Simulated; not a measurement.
**Random alloy of the diamond Si-Ge line, x = 0.25 (64 atoms): support functions against a reference**

Wanted: errors and times of a linear-scaling basis for random alloy of the diamond Si-Ge line, x = 0.25 (64 atoms). A setting counts as converged where the r.m.s. difference of forces stays under 1 % of the r.m.s. force.

Main program and level: unnamed code; Kohn-Sham DFT, PBE, PAW (set soft_2), plane waves.

## Step 1: Set-up

The cell holds 64 atoms: 48 Si and 16 Ge. Its edges and angles: a = 11.084 Å, b = 11.084 Å, c = 11.084 Å, α = 90.0°, β = 90.0°, γ = 90.0°. It derives from Si (diamond Si-Ge) and Ge, repeated 2×2×2. Diamond Si-Ge: 64 atoms, 16 of 64 Si sites given to Ge at random, cell and internal coordinates interpolated linearly between the end members (Vegard's rule); not relaxed, displaced by a Gaussian of 0.02 Å. Lattice constants are starting values near those of PBE.

Limits known from the start: The host structure and its lattice constant were typed by rule, without a check against the phase diagram. Only the Γ point is sampled, in a cell whose shortest periodic width is 11 Å.

## Step 2: Plane-wave single point

The first run uses the default basis; a harder plane-wave run follows as the reference for the support functions.

The input, input.yaml:

```yaml
crystal:
  lattice:
    - [11.0835, 0.0, 0.0]
    - [0.0, 11.0835, 0.0]
    - [0.0, 0.0, 11.0835]
  atoms:
    - { symbol: Si, position: [0.99925, 0.9999, 0.99615] }
    - { symbol: Ge, position: [0.12796, 0.12176, 0.12348] }
    - { symbol: Ge, position: [0.00091, 0.24775, 0.24809] }
    - { symbol: Si, position: [0.12336, 0.376, 0.37914] }
    - { symbol: Si, position: [0.25007, 0.99798, 0.25097] }
    - { symbol: Ge, position: [0.37392, 0.12497, 0.37712] }
    - { symbol: Si, position: [0.24865, 0.25002, 0.99842] }
    - { symbol: Ge, position: [0.37472, 0.37546, 0.12322] }
    - { symbol: Si, position: [0.99939, 0.99957, 0.49885] }
    - { symbol: Ge, position: [0.12286, 0.12244, 0.62472] }
    - { symbol: Si, position: [0.99951, 0.25403, 0.74561] }
    - { symbol: Si, position: [0.1252, 0.37567, 0.87745] }
    - { symbol: Si, position: [0.25091, 0.99848, 0.75] }
    - { symbol: Si, position: [0.37598, 0.12443, 0.87639] }
    - { symbol: Ge, position: [0.24663, 0.25312, 0.50265] }
    - { symbol: Ge, position: [0.37439, 0.3761, 0.62509] }
    - { symbol: Ge, position: [0.9985, 0.50016, 0.00181] }
    - { symbol: Si, position: [0.12431, 0.62432, 0.12487] }
    - { symbol: Si, position: [0.00078, 0.75231, 0.24885] }
    - { symbol: Si, position: [0.12592, 0.87539, 0.37165] }
    - { symbol: Ge, position: [0.24924, 0.49976, 0.24993] }
    - { symbol: Si, position: [0.37559, 0.62132, 0.37508] }
    - { symbol: Si, position: [0.24878, 0.7474, 0.00095] }
    - { symbol: Si, position: [0.37633, 0.87382, 0.12652] }
    - { symbol: Si, position: [0.99931, 0.50012, 0.49802] }
    - { symbol: Si, position: [0.12786, 0.6202, 0.62483] }
    - { symbol: Si, position: [0.00125, 0.74633, 0.74966] }
    - { symbol: Si, position: [0.12486, 0.87649, 0.87725] }
    - { symbol: Si, position: [0.24927, 0.4975, 0.75247] }
    - { symbol: Ge, position: [0.3772, 0.62417, 0.87563] }
    - { symbol: Si, position: [0.25069, 0.75102, 0.50037] }
    - { symbol: Si, position: [0.37754, 0.87186, 0.62688] }
    - { symbol: Ge, position: [0.50069, 0.99961, 0.00212] }
    - { symbol: Si, position: [0.62077, 0.1271, 0.1257] }
    - { symbol: Si, position: [0.49796, 0.25078, 0.24945] }
    - { symbol: Ge, position: [0.62967, 0.37831, 0.3758] }
    - { symbol: Si, position: [0.7487, 0.99895, 0.24941] }
    - { symbol: Si, position: [0.87399, 0.12337, 0.37393] }
    - { symbol: Si, position: [0.7495, 0.24907, 0.99874] }
    - { symbol: Si, position: [0.87332, 0.3796, 0.12234] }
    - { symbol: Ge, position: [0.49816, 0.00078, 0.49942] }
    - { symbol: Ge, position: [0.62576, 0.12644, 0.62728] }
    - { symbol: Si, position: [0.50136, 0.24821, 0.752] }
    - { symbol: Si, position: [0.62182, 0.37479, 0.8741] }
    - { symbol: Ge, position: [0.74809, 0.00107, 0.74967] }
    - { symbol: Ge, position: [0.87684, 0.12232, 0.87653] }
    - { symbol: Si, position: [0.7509, 0.25023, 0.49744] }
    - { symbol: Si, position: [0.87455, 0.37221, 0.62124] }
    - { symbol: Si, position: [0.50592, 0.50175, 0.00323] }
    - { symbol: Si, position: [0.62423, 0.62626, 0.12626] }
    - { symbol: Si, position: [0.50109, 0.75001, 0.24959] }
    - { symbol: Si, position: [0.62127, 0.8761, 0.37576] }
    - { symbol: Si, position: [0.75202, 0.49951, 0.25314] }
    - { symbol: Si, position: [0.87419, 0.62273, 0.37669] }
    - { symbol: Si, position: [0.74915, 0.74774, 0.00023] }
    - { symbol: Si, position: [0.87637, 0.87544, 0.1259] }
    - { symbol: Si, position: [0.50741, 0.50148, 0.50276] }
    - { symbol: Si, position: [0.62142, 0.62566, 0.6264] }
    - { symbol: Si, position: [0.49934, 0.74842, 0.75072] }
    - { symbol: Si, position: [0.62443, 0.87393, 0.87707] }
    - { symbol: Si, position: [0.75241, 0.50055, 0.74918] }
    - { symbol: Si, position: [0.87593, 0.6265, 0.87614] }
    - { symbol: Si, position: [0.74738, 0.74939, 0.50065] }
    - { symbol: Si, position: [0.87612, 0.87673, 0.62637] }
kpoints:
  mp_grid: { grid: [1, 1, 1] }
hamiltonian:
  xc: pbe
scf:
  occupations: { method: fixed }
output:
  forces: true
  stress: true
  populations: true
  dos:
    method: { smearing: { sigma: 0.15 } }
    de: 0.1
    projected: { site_lists: { Ge: [Ge], Si: [Si] } }
  eigenvalues: true
  write_density: true
  write_potential: true
  volumetric_format: npy
```

Command:

```sh
$ dft run input.yaml --threads 4 --pin off --max-ram 8192MiB --backend cpu --events-out ev --progress --plain --runs-dir out
```

Numbers of over 12 decimals in the logs are rounded to 6 here.

Output:

```text
Engine: dft, aarch64-unknown-linux-gnu
Pseudopotentials: kind: paw
Pseudopotential: Si, paw, valence charge 4, recommended cutoff 420 eV (normal), Si.paw
Pseudopotential: Ge, paw, valence charge 14, recommended cutoff 420 eV (normal), Ge.paw
Functional definition: PBE
  parameter kappa = 0.804
  parameter beta = 0.066725
  exchange = pbe_x(kappa = kappa, mu = beta*pi^2/3)
  correlation = pbe_c(beta = beta)
Crystal: 64 atoms, lattice volume = 1361.541 Å³
Basis set: ecut = 420 eV, 26745 PW (Γ), exchange–correlation on 150×150×150 points (8 copies of the dense FFT grid, shifted against one another)
Bands: 272, of which v1, the nominal top of the filled ones, is band 208 counted from 1 (207 counted from 0)
Symmetry: 1 space group operations
Space group: P1 (ITA 1), of the structure as read, at distance tolerance 1.1e-4 Å
k-points: 1
Non-local potential: Si, projectors of the file, l = 0: 2, l = 1: 2, l = 2: 2
Non-local potential: Ge, projectors of the file, l = 0: 2, l = 1: 2, l = 2: 3, l = 3: 1
PAW form: soft (Blöchl's): semilocal exchange-correlation on the pseudo side does not see the compensation charge
PAW one-centre angular grid: Si, 110 points (default); XC on 64 Gauss nodes
PAW one-centre angular grid: Ge, 590 points (default); XC on 64 Gauss nodes
Initial density: superposition of atomic densities (neutral atoms: chi_scale 0, normalization atom), corrected by the library's trained network
Initial wavefunctions: pseudopotential atomic-orbital guess
Functional: x = pbe(κ = 0.804, μ = 0.219515), c = pbe(β = 0.066725)
SCF iter   1: F=—  HF=-99229.942961 eV  |F-HF|=—  |Δ(HF+E_count)|=         —  Δρ=1.88e-3  dr2=9.41e-2  ethr=1.77e-3  ⟨swp⟩=5.0  Hψ=921  notcnv=0  defer=58
preconditioner: auto → Resta (q_TF=auto, 2.239 Å⁻¹)  ε∞=5.1  [insulator: Δε(μ)=0.630 eV  Ē_g=7.948 eV  n_scr=250 (ndim 8)  ℏωp=16.1 eV  f_vac=0.000  ε∞_Penn≈5.1]
SCF iter   2: F=—  HF=-99229.923356 eV  |F-HF|=—  |Δ(HF+E_count)|=   1.96e-2  Δρ=1.13e-3  dr2=2.77e-2  ethr=2.26e-5  ⟨swp⟩=2.0  Hψ=523  notcnv=0  defer=62
SCF iter   3: F=—  HF=-99229.922390 eV  |F-HF|=—  |Δ(HF+E_count)|=   9.65e-4  Δρ=5.84e-4  dr2=5.61e-3  ethr=6.65e-6  ⟨swp⟩=2.0  Hψ=424  notcnv=0  defer=62
SCF iter   4: F=—  HF=-99229.918945 eV  |F-HF|=—  |Δ(HF+E_count)|=   3.45e-3  Δρ=1.55e-4  dr2=4.77e-4  ethr=1.35e-6  ⟨swp⟩=2.0  Hψ=424  notcnv=0  defer=62
SCF iter   5: F=—  HF=-99229.919379 eV  |F-HF|=—  |Δ(HF+E_count)|=   4.34e-4  Δρ=5.77e-5  dr2=4.60e-5  ethr=1.15e-7  ⟨swp⟩=2.0  Hψ=422  notcnv=0  defer=59
SCF iter   6: F=—  HF=-99229.918759 eV  |F-HF|=—  |Δ(HF+E_count)|=   6.20e-4  Δρ=8.86e-6  dr2=1.05e-6  ethr=1.11e-8  ⟨swp⟩=2.0  Hψ=342  notcnv=0  defer=58
SCF iter   7: F=—  HF=-99229.918761 eV  |F-HF|=—  |Δ(HF+E_count)|=   2.60e-6  Δρ=2.83e-6  dr2=1.03e-7  ethr=2.52e-10  ⟨swp⟩=2.0  Hψ=422  notcnv=0  defer=58
SCF iter   8: F=-99229.918761 eV  HF=-99229.918761 eV  |F-HF|=2.37e-9  |Δ(HF+E_count)|=   6.75e-8  Δρ=1.09e-6  dr2=1.40e-8  ethr=2.40e-11  ⟨swp⟩=26.0  Hψ=2615  notcnv=0
SCF 1 converged in 8 iterations: F = -99229.918761 eV  dr2 = 1.40e-8
  greatest PAW one-centre occupation: 0.998 electrons in one spin orbital (limit 2), on the Ge atom at site 14 (counted from 0), in its partial waves of l = 2
SCF converged after 8 iterations
Free energy (F): -99229.918761 eV
Harris-Foulkes:  -99229.918761 eV  (|F-HF|=2.37e-9)
Internal energy: -99229.918761 eV  (E = F + TS)
E sigma→0 (E₀):  -99229.918761 eV
Fermi energy:    6.640237 eV
--- Per-component energies (eV) ---
  E_band       = -2438.082653
  E_kinetic    = 3715.575378
  E_local      = -54058.227738  (includes V_loc(G=0)·N_el)
  E_nonlocal   = 7942.775222
  E_hartree    = 24190.303742
  E_xc         = -3847.392484
  E_vxc        = -3264.552891  (∫ρ·V_xc dr)
  E_paw        = -56946.052235  (= ΣΔE_a)
  E_vpaw       = -5154.262328  (= ΣTr[D̂ρ^β])
  E_aug_tail   = 0.004384  (compensation charges beyond the density's cutoff)
  E_ewald      = -20226.905030
  E_smearing   = -0.000000  (= −TS)
  E_closure    = -0.000000  (closes the sum)
  Σ components = -99229.918761   (vs F -99229.918761, Δ=0.00e0)
--- Forces (eV/Å), atoms counted from 1 ---
  atom   1  Si     0.27824783    -0.64283195     0.73062765
  atom   2  Ge    -0.03711708    -0.15986117    -0.28216011
  atom   3  Ge    -0.37467120     0.62168719     0.27646034
  atom   4  Si    -0.26202208     0.07704087    -0.56067103
  atom   5  Si     0.34786136    -0.29484726    -0.15421425
  atom   6  Ge    -0.33958027     0.37413748    -0.69107088
  atom   7  Si     0.29601881    -0.11806705    -0.35948523
  atom   8  Ge     0.26689182    -0.18446700    -0.26197886
  atom   9  Si    -0.23536883    -0.37110941    -0.35672340
  atom  10  Ge    -0.05028488    -0.01722896     0.36345071
  atom  11  Si     0.08277679    -0.13251708     0.67809050
  atom  12  Si    -0.11900780    -0.32832173    -0.55256938
  atom  13  Si     0.24085246    -0.17661938     0.32213111
  atom  14  Si    -0.35321018     0.16652768    -0.38542347
[...]
atom  63  Si     0.12691206     0.21820529     0.07845046
  atom  64  Si     0.05546399    -0.66438037    -0.38178684
  max |Σ_I F_I| component: 9.28e-6 eV/Å
--- Stress (GPa, compression-positive) ---
        0.311719      -0.166213       0.054400
       -0.166213       0.315600       0.007744
        0.054400       0.007744       0.318164
  P = ⅓ Tr σ = 0.3152 GPa (3.152 kbar)
--- Band table (eV) ---
  k-point 0: bands = ["-17.8693", "-17.8556", "-17.8146", "-17.8111", [... 256 levels ...], "10.9247", "10.9564", "10.9655", "10.9836", "11.0094", "11.0186", "11.1318", "11.1539", "11.1641", "11.1751", "11.1912", "11.1945"]
--- Löwdin populations: 64 sites ---
  site symbol       q [e]
     0     Si      3.9180
     1     Ge     14.0280
     2     Ge     14.0338
[...]
63     Si      3.9506
  spilling = 0.004887 (of n_electrons = 416.000000)
```

Wall time 16 s (4 threads of Arm Neoverse V1, shared host); peak memory 1.4 GiB; 60 s of CPU time.

The run gave:

* free energy: -99229.9188 eV
* free energy per atom: -1550.4675 eV/atom
* SCF cycles: 8
* pressure: 0.3152 GPa
* r.m.s. force component: 0.3637 eV/Å
* longest force: 1.077 eV/Å
* Fermi energy: 6.64 eV
* gap (highest filled to lowest empty level): 0.6161 eV
* spilling of the projection: 0.004887

The r.m.s. force component of 0.36 eV/Å and the pressure of 0.32 GPa set the scale for the differences below.

## Step 3: Plane waves at 750 eV (750 eV)

The grid of the support functions holds more waves than the default cutoff, so they are judged against a harder plane-wave run.

input.yaml, the sections that differ from step 2:

```yaml
output:
  forces: true
  eigenvalues: true
basis:
  ecutwfc: "750 eV"
# crystal, kpoints, hamiltonian, scf: as in step 2
```

Output:

```text
[...]
Crystal: 64 atoms, lattice volume = 1361.541 Å³
Basis set: ecut = 750 eV, 63461 PW (Γ), exchange–correlation on 200×200×200 points (8 copies of the dense FFT grid, shifted against one another)
Bands: 272, of which v1, the nominal top of the filled ones, is band 208 counted from 1 (207 counted from 0)
Symmetry: 1 space group operations
[...]
k-points: 1
[...]
SCF iter   1: F=—  HF=-99229.971682 eV  |F-HF|=—  |Δ(HF+E_count)|=         —  Δρ=1.89e-3  dr2=9.44e-2  ethr=1.77e-3  ⟨swp⟩=5.0  Hψ=921  notcnv=0  defer=58
[...]
SCF iter   3: F=—  HF=-99229.952353 eV  |F-HF|=—  |Δ(HF+E_count)|=   9.67e-4  Δρ=5.82e-4  dr2=5.48e-3  ethr=6.67e-6  ⟨swp⟩=2.0  Hψ=424  notcnv=0  defer=31
automatic band count: iteration 3 solves 241 bands in place of 272: the levels show a gap, and the empty bands left out lie too high to hold charge; the band table lists the bands solved (type scf.n_extra_bands for more)
SCF iter   4: F=—  HF=-99229.948760 eV  |F-HF|=—  |Δ(HF+E_count)|=   3.59e-3  Δρ=1.59e-4  dr2=5.12e-4  ethr=1.32e-6  ⟨swp⟩=2.0  Hψ=424  notcnv=0  defer=31
[...]
SCF iter   8: F=-99229.948527 eV  HF=-99229.948527 eV  |F-HF|=1.24e-9  |Δ(HF+E_count)|=   6.41e-8  Δρ=1.17e-6  dr2=1.57e-8  ethr=2.40e-11  ⟨swp⟩=15.0  Hψ=1408  notcnv=0
SCF 1 converged in 8 iterations: F = -99229.948527 eV  dr2 = 1.57e-8
[...]
SCF converged after 8 iterations
Free energy (F): -99229.948527 eV
[...]
Internal energy: -99229.948527 eV  (E = F + TS)
E sigma→0 (E₀):  -99229.948527 eV
Fermi energy:    6.640094 eV
[...]
Σ components = -99229.948527   (vs F -99229.948527, Δ=0.00e0)
--- Forces (eV/Å), atoms counted from 1 ---
  atom   1  Si     0.27831668    -0.64294209     0.73061845
  atom   2  Ge    -0.03707507    -0.15995683    -0.28222295
  atom   3  Ge    -0.37473470     0.62172250     0.27650530
  atom   4  Si    -0.26214668     0.07717970    -0.56059733
[...]
atom  64  Si     0.05549519    -0.66444981    -0.38186122
  max |Σ_I F_I| component: 5.43e-6 eV/Å
--- Band table (eV) ---
[...]
```

Elapsed: 24 s, on 4 threads; peak memory 2.8 GiB; 90 s of CPU time.

Forces differ from the reference by 0.054 meV/Å r.m.s., 0.015 % of their size, well within a tolerance of 1 %; the energy by -0.47 meV/atom. It took 24 s and 8 cycles; the reference's time can't be set against it, since the two runs asked for unlike analyses.

## Step 4: Support functions medium

The cell is solved in localised support functions. Besides, the program derives a nominal cutoff of 420 eV for this run, against the reference's 750.

This step: Kohn-Sham DFT, PBE, PAW (set soft_2), localised support functions (medium).

input.yaml, the sections that differ from step 3:

```yaml
scf:
  occupations: { method: fixed }
  eigensolver: { kind: { support_functions: { accuracy: medium } } }
  max_iter: 150
# crystal, kpoints, hamiltonian, output: as in step 3
# basis: removed
```

Output:

```text
Warning: scf.eigensolver.kind.support_functions: disabling space-group detection — the functions' gradient is summed over unrotated k-points, so no spatial operation reduces the k-mesh or symmetrises the density; time reversal is kept, so that k and −k are solved as one point where they differ and the mesh holds both, and exact exchange and, on two spinor components, a DFT+U term hold to it where the run has them: [...]
settings of this run that can trade accuracy for cost: scf.eigensolver.kind.support_functions [...]
[...]
Crystal: 64 atoms, lattice volume = 1361.541 Å³
Basis set: ecut = 420 eV, 26745 PW (Γ), exchange–correlation on 150×150×150 points (8 copies of the dense FFT grid, shifted against one another)
Bands: 250, of which v1, the nominal top of the filled ones, is band 208 counted from 1 (207 counted from 0)
Symmetry: 1 space group operations
k-points: 1
[...]
SCF iter   1: F=—  HF=-99221.738438 eV  |F-HF|=—  |Δ(HF+E_count)|=         —  Δρ=3.81e-2  dr2=2.01e1  ethr=1.00e-1
[...]
SCF iter  12: F=—  HF=-99229.945351 eV  |F-HF|=—  |Δ(HF+E_count)|=   5.35e-4  Δρ=8.51e-6  dr2=4.76e-7  ethr=1.24e-10  κ⁻¹=1.2e-6(r=7)
SCF iter  13: F=-99229.945793 eV  HF=-99229.945793 eV  |F-HF|=7.97e-8  |Δ(HF+E_count)|=   4.42e-4  Δρ=1.84e-6  dr2=2.50e-8  ethr=1.14e-10
SCF 1 converged in 13 iterations: F = -99229.952459 eV  dr2 = 2.50e-8
[...]
SCF converged after 13 iterations
Stability not checked: this state was not tested for a lower state beside it, because the mixer in use, unlike msr1, does not test its closes by its own steps (another_mixer; see scf.mixing.algorithm and scf.lower_state_search)
Free energy (F): -99229.952459 eV
[...]
Internal energy: -99229.952459 eV  (E = F + TS)
E sigma→0 (E₀):  -99229.952459 eV
Fermi energy:    6.640114 eV
[...]
Σ components = -99229.952459   (vs F -99229.952459, Δ=0.00e0)
--- Forces (eV/Å), atoms counted from 1 ---
  atom   1  Si     0.27833862    -0.64311269     0.73066065
  atom   2  Ge    -0.03722739    -0.15992225    -0.28208140
  atom   3  Ge    -0.37497741     0.62160618     0.27642178
  atom   4  Si    -0.26222581     0.07732197    -0.56076342
[...]
atom  64  Si     0.05555460    -0.66455887    -0.38183386
  max |Σ_I F_I| component: 1.18e-3 eV/Å
--- Band table (eV) ---
[...]
```

It took 100 s on 4 threads; peak memory 2.9 GiB.

The program notes that the band table was not solved further than the SCF left it and it switched symmetry off.

Keys that differ from the reference: basis.ecutwfc removed, support_functions.accuracy = "medium" and scf.max_iter = 150.

Forces differ from the reference by 0.096 meV/Å r.m.s., 0.026 % of their size, well within a tolerance of 1 %; the energy by -0.061 meV/atom. It took 4.1 times the reference's time (shared host, so rough). The two runs also began from different starting densities, which bears on cycles and time.

## Step 5: Support functions low

The cell is solved in localised support functions. Besides, the program derives a nominal cutoff of 420 eV for this run, against the reference's 750.

This step: Kohn-Sham DFT, PBE, PAW (set soft_2), localised support functions (low).

input.yaml, the sections that differ from step 4:

```yaml
scf:
  occupations: { method: fixed }
  eigensolver: { kind: { support_functions: { accuracy: low } } }
  max_iter: 150
# crystal, kpoints, hamiltonian, output: as in step 4
```

Output:

```text
[...]
Crystal: 64 atoms, lattice volume = 1361.541 Å³
Basis set: ecut = 420 eV, 26745 PW (Γ), exchange–correlation on 150×150×150 points (8 copies of the dense FFT grid, shifted against one another)
Bands: 250, of which v1, the nominal top of the filled ones, is band 208 counted from 1 (207 counted from 0)
Symmetry: 1 space group operations
k-points: 1
[...]
SCF iter   1: F=—  HF=-99221.738438 eV  |F-HF|=—  |Δ(HF+E_count)|=         —  Δρ=3.81e-2  dr2=2.01e1  ethr=1.00e-1
[...]
SCF iter   9: F=—  HF=-99229.943333 eV  |F-HF|=—  |Δ(HF+E_count)|=   8.90e-4  Δρ=4.36e-5  dr2=1.43e-5  ethr=4.30e-8  κ⁻¹=5.8e-7(r=7)
SCF iter  10: F=-99229.944144 eV  HF=-99229.944151 eV  |F-HF|=7.20e-6  |Δ(HF+E_count)|=   8.18e-4  Δρ=1.33e-5  dr2=2.09e-6  ethr=3.44e-9
SCF 1 converged in 10 iterations: F = -99229.952453 eV  dr2 = 2.09e-6
[...]
SCF converged after 10 iterations
[...]
Free energy (F): -99229.952453 eV
[...]
Internal energy: -99229.952453 eV  (E = F + TS)
E sigma→0 (E₀):  -99229.952453 eV
Fermi energy:    6.640068 eV
[...]
Σ components = -99229.952453   (vs F -99229.952453, Δ=0.00e0)
--- Forces (eV/Å), atoms counted from 1 ---
  atom   1  Si     0.27831169    -0.64321733     0.73065494
  atom   2  Ge    -0.03721477    -0.15992373    -0.28203615
  atom   3  Ge    -0.37507816     0.62156683     0.27637978
  atom   4  Si    -0.26232754     0.07741086    -0.56076710
[...]
atom  64  Si     0.05558079    -0.66459495    -0.38181251
  max |Σ_I F_I| component: 1.26e-3 eV/Å
--- Band table (eV) ---
[...]
```

The job ended after 79 s (4 threads; peak memory 2.9 GiB).

Keys that differ from the reference: basis.ecutwfc removed, support_functions.accuracy = "low" and scf.max_iter = 150.

Forces differ from the reference by 0.12 meV/Å r.m.s., 0.032 % of their size, well within a tolerance of 1 %; the energy by -0.061 meV/atom. It took 3.2 times the reference's time (shared host, so rough). The two runs also began from different starting densities, which bears on cycles and time.

(Continued in part 2 of 3.)

[Logs are printed without paths, hosts, clocks, repeated set-up lines and the standing remarks that a program may print on its own settings, such as how far it seeks lower states.]

[Hosts, paths, dates, database ids (printed as entryN), source tags and the programs' standing remarks are cut or masked in the printed files.]
